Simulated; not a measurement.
# Phonon transport in Ba2C (hypothetical, Fm-3m), part 2 of 3

Aim: the lattice thermal conductivity of Ba2C (hypothetical) against temperature, and which phonons carry it. The crystal structure is hypothetical: it was made by swapping elements on a known structure type.

DFT LDA, scalar-relativistic, plane waves, PAW.

So far. Step 2 (Probe on a coarse mesh): The start is under -7.4 GPa at this level and looks like a metal on this mesh. The relaxed cell has a = 6.792 Å (conventional setting).

**4. A second relaxation**

The relaxation is run once more from where the first one ended, as the script does after a large change of volume or of the gap, with mesh and occupations reviewed.

input.yaml reads:

```yaml
crystal:
  lattice:
    - [0.0, 3.3959569447, 3.3959569447]
    - [3.3959569447, 0.0, 3.3959569447]
    - [3.3959569447, 3.3959569447, 0.0]
  atoms:
    - { symbol: Ba, position: [0.25, 0.25, 0.25] }
    - { symbol: Ba, position: [0.75, 0.75, 0.75] }
    - { symbol: C, position: [0.0, 0.0, 0.0] }
kpoints:
  mp_grid: { grid: [12, 12, 12] }
hamiltonian:
  xc: lda
scf:
  occupations: { method: gaussian, width: 0.1 }
output:
  forces: true
  stress: true
  eigenvalues: true
  write_density: true
  write_potential: true
  elf: true
  volumetric_format: npy
relax:
  adjacent_minimum: "off"
  f_tol: 0.005
  max_steps: 80
  cell: { stress_tol: 0.05 }
```

On the command line:

```
dft run input.yaml --threads 8 --pin off --max-ram 16384MiB --backend cpu --events-out ev --progress --plain --runs-dir out
```

Numbers of over 12 decimals in the logs are rounded to 6 here.

What it wrote:

```text
[...]
Crystal: 3 atoms, lattice volume = 78.328 Å³
Basis set: ecut = 420 eV, 1471 PW (Γ)
Bands: 16, of which v1, the nominal top of the filled ones, is band 12 counted from 1 (11 counted from 0)
Symmetry: 48 space group operations
[...]
k-points: 72 of 1728
[...]
SCF iter   1: F=—  HF=-11800.504896 eV  |F-HF|=—  |Δ(HF+E_count)|=         —  Δρ=1.43e-2  dr2=3.83e-1  ethr=1.77e-3  ⟨swp⟩=8.8  Hψ=7465  notcnv=0
[...]
SCF iter   7: F=-11800.452658 eV  HF=-11800.452658 eV  |F-HF|=1.29e-8  |Δ(HF+E_count)|=   7.72e-9  Δρ=3.98e-6  dr2=2.57e-8  ethr=4.17e-10  ⟨swp⟩=8.7  Hψ=8081  notcnv=0
SCF 1 converged in 7 iterations: F = -11800.452658 eV  dr2 = 2.57e-8
[...]
relax step   1: F+E_penalty+E_count = -11800.45265761 eV  Δ(F+E_penalty+E_count) = +0.000e0 eV  max|allowed force component| = 8.481e-18 eV/Å  Δτ_max = 0.0000 Å  P = +0.014 GPa  Ω = 78.328 Å³  (7 SCF iters, dr2 threshold 1.00e-7 eV, accepted)
[...]
SCF iter   5: F=-11800.452658 eV  HF=-11800.452658 eV  |F-HF|=3.64e-12  |Δ(HF+E_count)|=  3.64e-12  Δρ=1.53e-7  dr2=1.38e-11  ethr=1.00e-12  ⟨swp⟩=6.4  Hψ=5606  notcnv=0
SCF 2 converged in 5 iterations: F = -11800.452658 eV  dr2 = 1.38e-11
relax step   2: F+E_penalty+E_count = -11800.45265762 eV  Δ(F+E_penalty+E_count) = -1.069e-8 eV  max|allowed force component| = 1.156e-17 eV/Å  Δτ_max = 0.0000 Å  P = +0.014 GPa  Ω = 78.328 Å³  stress off target by 1.43e-2 GPa  SCF on the basis re-selected at this cell (its energy is not comparable with the rows above)  (5 SCF iters)
basis re-selected at this cell: Δ(F+E_penalty+E_count) = -1.069e-8 eV, ΔP = -0.000 GPa vs the last step (what re-selecting the basis moved, of the pressure what is left beyond the Pulay correction that the steps carried, after the strain that the cell walked since its last selection, with what the two solves' SCF thresholds leave and, on support functions, any second-order correction that the steps lacked; it is no m [...]
SCF converged after 5 iterations
Free energy (F): -11800.452658 eV
[...]
Internal energy: -11800.449639 eV  (E = F + TS)
E sigma→0 (E₀):  -11800.451148 eV
Entropy (-TS):   -0.003018 eV (-1.006 meV/atom)
Fermi energy:    10.512098 eV
[...]
--- Stress (GPa, compression-positive) ---
        0.014349       0.000000      -0.000000
       -0.000000       0.014349       0.000000
        0.000000      -0.000000       0.014349
  P = ⅓ Tr σ = 0.0143 GPa (0.143 kbar)
--- Band table (eV; the first three rows and the last of 72) ---
  k-point 0: bands = [... 8 lower, 2.4503, 8.3050, 8.3050, 8.3050, 10.5890, 10.5890, 10.7011, 15.0309]
  k-point 1: bands = [... 8 lower, 2.5212, 8.3157, 8.3700, 8.3700, 10.7007, 10.7007, 10.9453, 14.7231]
  k-point 2: bands = [... 8 lower, 2.6952, 8.4258, 8.5588, 8.5588, 11.0248, 11.0248, 11.5565, 14.0869]
  k-point 71: bands = [... 8 lower, 3.1208, 9.5270, 9.7851, 9.7851, 11.4526, 12.6129, 12.6129, 13.6044]
--- Relaxed structure (1 steps of the walk, 1 accepted, 1 SCFs on fresh bases) ---
[...]
cell:  # Å, volume = 78.3279 Å³
    - [0.0, 3.3959569447, 3.3959569447]
    - [3.3959569447, 0.0, 3.3959569447]
    - [3.3959569447, 3.3959569447, 0.0]
  atoms:
    - { symbol: Ba, position: [0.25, 0.25, 0.25] }
    - { symbol: Ba, position: [0.750000, 0.750000, 0.750000] }
    - { symbol: C, position: [0.0, 0.0, 0.0] }
```

It took 4.3 s on 8 threads of Arm Neoverse N1, shared host; peak memory 0.47 GiB.

Little changed from the start: no atom moved by 0.005 Å and no cell edge by 0.1 %.

This step gave:

| Quantity | Value |
| --- | --- |
| pressure | 0.01435 GPa |

Valence density in the ac plane of the cell as run, not the conventional one, at fractional y = 0.000, with atoms of C within 0.2 Å of it. It is the smooth field of the valence electrons, not physical close to the nuclei.

Ten even steps from '0' (0.1 e/Å³) to '9' (1.6 e/Å³), each cell a mean:
```
99510000000137
66420000100013
23210001221001
01100002342100
00000001344200
00000000133210
00111000012100
00123200000000
00134320000000
00024431000000
10012321000121
31000111001245
74100000001369
97310000000269
```
Columns run along a (4.8 Å), rows up along c (4.8 Å). Atoms in or near the plane, at fractional coordinates: C at (0.00, 0.00).

Electrostatic potential energy in the ac plane of the cell as run, not the conventional one, at fractional y = 0.000, with atoms of C within 0.2 Å of it. With pseudopotentials it is smooth inside the atoms' cores, unlike the true potential.

Ten even steps from '_' (-31 eV) to '@' (13 eV), each cell a mean:
```
____++@@@@@@%%%%%%@@@@@@##..
----##@@@@@@%%%%##%%@@@@@@##
@@%%@@@@@@@@%%##****%%@@@@@@
@@@@@@@@@@@@%%**++++**%%@@@@
@@@@@@@@@@@@%%##++==++**%%@@
@@@@%%%%@@@@%%%%##++++**##%%
%%%%%%####%%%%%%%%##**##%%%%
%%%%##******%%%%%%%%%%%%%%%%
@@%%##++==++**%%@@@@@@@@@@@@
@@@@%%**++==**##@@@@@@@@@@@@
@@@@@@%%**++**##%%@@@@@@@@@@
%%@@@@@@%%####%%%%@@@@@@##++
..**@@@@@@%%%%%%@@@@@@%%--__
__..%%@@@@@@%%%%@@@@@@@@--__
```
Columns run along a (4.8 Å; values clipped at the 3rd and 97th percentile), rows up along c (4.8 Å). Atoms in or near the plane, at fractional coordinates: C at (0.00, 0.00).

ELF in the ac plane of the cell as run, not the conventional one, at fractional y = 0.000, with atoms of C within 0.2 Å of it. It is the smooth field of the valence electrons, not physical close to the nuclei.

Values, 14 rows by 14 columns, each cell a mean:
```
0.27 0.51 0.78 0.73 0.40 0.13 0.09 0.10 0.10 0.11 0.28 0.62 0.79 0.63
0.73 0.73 0.80 0.75 0.44 0.17 0.21 0.36 0.40 0.29 0.19 0.33 0.64 0.79
0.77 0.79 0.78 0.71 0.43 0.19 0.30 0.59 0.73 0.66 0.41 0.22 0.33 0.62
0.51 0.59 0.60 0.54 0.35 0.16 0.29 0.65 0.83 0.84 0.72 0.41 0.19 0.28
0.17 0.23 0.25 0.24 0.19 0.11 0.19 0.54 0.81 0.87 0.84 0.66 0.29 0.11
0.06 0.13 0.19 0.21 0.16 0.08 0.07 0.26 0.63 0.81 0.83 0.73 0.40 0.10
0.05 0.17 0.39 0.50 0.46 0.26 0.09 0.08 0.26 0.54 0.65 0.59 0.36 0.10
0.05 0.20 0.55 0.75 0.77 0.64 0.32 0.09 0.07 0.19 0.29 0.30 0.21 0.09
0.08 0.17 0.53 0.80 0.86 0.83 0.64 0.26 0.08 0.11 0.16 0.19 0.17 0.13
0.26 0.15 0.33 0.68 0.85 0.86 0.77 0.46 0.16 0.19 0.35 0.43 0.44 0.40
0.62 0.35 0.21 0.38 0.68 0.80 0.75 0.50 0.21 0.24 0.54 0.71 0.75 0.73
0.79 0.67 0.38 0.21 0.33 0.53 0.55 0.39 0.19 0.25 0.60 0.78 0.80 0.78
0.62 0.78 0.67 0.35 0.15 0.17 0.20 0.17 0.13 0.23 0.59 0.79 0.73 0.51
0.15 0.62 0.79 0.62 0.26 0.08 0.05 0.05 0.06 0.17 0.51 0.77 0.73 0.27
```
Columns run along a (4.8 Å), rows up along c (4.8 Å). Atoms in or near the plane, at fractional coordinates: C at (0.00, 0.00).

**5. Relaxing to small residual forces and stress**

The thresholds are tightened for a last relaxation ahead of the phonons, and where mesh or smearing change with them the cell follows.

input.yaml, the sections that differ from step 4:

```yaml
scf:
  occupations: { method: methfessel_paxton, width: 0.2 }
output:
  forces: true
  stress: true
  eigenvalues: true
relax:
  adjacent_minimum: "off"
  f_tol: 0.001
  max_steps: 60
  cell: { stress_tol: 0.01 }
# crystal, kpoints, hamiltonian: as in step 4
```

What it wrote:

```text
[...]
Crystal: 3 atoms, lattice volume = 78.328 Å³
Basis set: ecut = 420 eV, 1471 PW (Γ)
Bands: 16, of which v1, the nominal top of the filled ones, is band 12 counted from 1 (11 counted from 0)
Symmetry: 48 space group operations
[...]
k-points: 72 of 1728
[...]
--- Relaxed structure (1 steps of the walk, 1 accepted, 1 SCFs on fresh bases) ---
[...]
cell:  # Å, volume = 78.3279 Å³
    - [0.0, 3.3959569447, 3.3959569447]
    - [3.3959569447, 0.0, 3.3959569447]
    - [3.3959569447, 3.3959569447, 0.0]
  atoms:
    - { symbol: Ba, position: [0.25, 0.25, 0.25] }
    - { symbol: Ba, position: [0.750000, 0.750000, 0.750000] }
    - { symbol: C, position: [0.0, 0.0, 0.0] }
[key lines of the parts left out:]
SCF converged after 7 iterations
Free energy (F): -11800.449931 eV
Fermi energy:    10.519481 eV
P = ⅓ Tr σ = 0.0057 GPa (0.057 kbar)
```

Wall time 4 s (8 threads); peak memory 0.46 GiB; 27 s of CPU time.

Little changed from the start: no atom moved by 0.005 Å and no cell edge by 0.1 %.

This step gave:

```yaml
pressure: 0.005651 GPa
```

The residual pressure is 0.0057 GPa, small enough for phonons.

**6. An input with a fault**

This input was changed on purpose, to see how the program answers.

input.yaml, the sections that differ from step 5:

```yaml
kpoints:
  mp_grid: { grid: [9, 9, 9] }
scf:
  occupations: { method: methfessel_paxton, width: 0.2 }
  max_iter: 100
output:
  eigenvalues: true
phonons:
  supercell: [2, 2, 2]
  dielectric: false
  third_order: { supercell: [2, 2, 2], pair_cutoff: 3.091 }
  lattice_thermal_conductivity:
    qmesh: [9, 9, 9]
    temperatures: [300]
    isotope_mass_variance:
      - { species: Ba, variance: 6.237e-05 }
      - { species: C, variance: 7.387e-05 }
# crystal, hamiltonian: as in step 5
# relax: removed
```

What it wrote:

```text
Error: 6 input errors — fix all and re-run
  1. invalid value for `phonons.supercell`: axis 0: the count 2 must divide kpoints.mp_grid.grid dimension 9 — the displaced supercells solve the k-mesh folded onto them, whose points must be the deck's own; the next dimension that the batch's repeats divide is 10
  2. invalid value for `phonons.supercell`: axis 1: the count 2 must divide kpoints.mp_grid.grid dimension 9 — the displaced supercells solve the k-mesh folded onto them, whose points must be the deck's own; the next dimension that the batch's repeats divide is 10
  3. invalid value for `phonons.supercell`: axis 2: the count 2 must divide kpoints.mp_grid.grid dimension 9 — the displaced supercells solve the k-mesh folded onto them, whose points must be the deck's own; the next dimension that the batch's repeats divide is 10
  4. invalid value for `phonons.third_order.supercell`: axis 0: the count 2 must divide kpoints.mp_grid.grid dimension 9 — the displaced supercells solve the k-mesh folded onto them, whose points must be the deck's own; the next dimension that the batch's repeats divide is 10
  5. invalid value for `phonons.third_order.supercell`: axis 1: the count 2 must divide kpoints.mp_grid.grid dimension 9 — the displaced supercells solve the k-mesh folded onto them, whose points must be the deck's own; the next dimension that the batch's repeats divide is 10
  6. invalid value for `phonons.third_order.supercell`: axis 2: the count 2 must divide kpoints.mp_grid.grid dimension 9 — the displaced supercells solve the k-mesh folded onto them, whose points must be the deck's own; the next dimension that the batch's repeats divide is 10
```

The job ended after 0.04 s (8 threads; peak memory 0.031 GiB).

The program refused the input before any cycle.

The program's message: “Error: 6 input errors — fix all and re-run
  1. invalid value for `phonons.supercell`: axis 0: the count 2 must divide kpoints.mp_grid.grid dimension 9 — the displaced supercells solve the k-mesh fold …”

The fault put into the input: a k mesh that the supercell doesn't divide.

[end of part 2 of 3]

[Logs are printed without paths, hosts, clocks, repeated set-up lines and the standing remarks that a program may print on its own settings, such as how far it seeks lower states.]

[Hosts, paths, dates, database ids (printed as entryN), source tags and the programs' standing remarks are cut or masked in the printed files.]

[A step with changed settings may run another functional than the one named; its input shows which.]
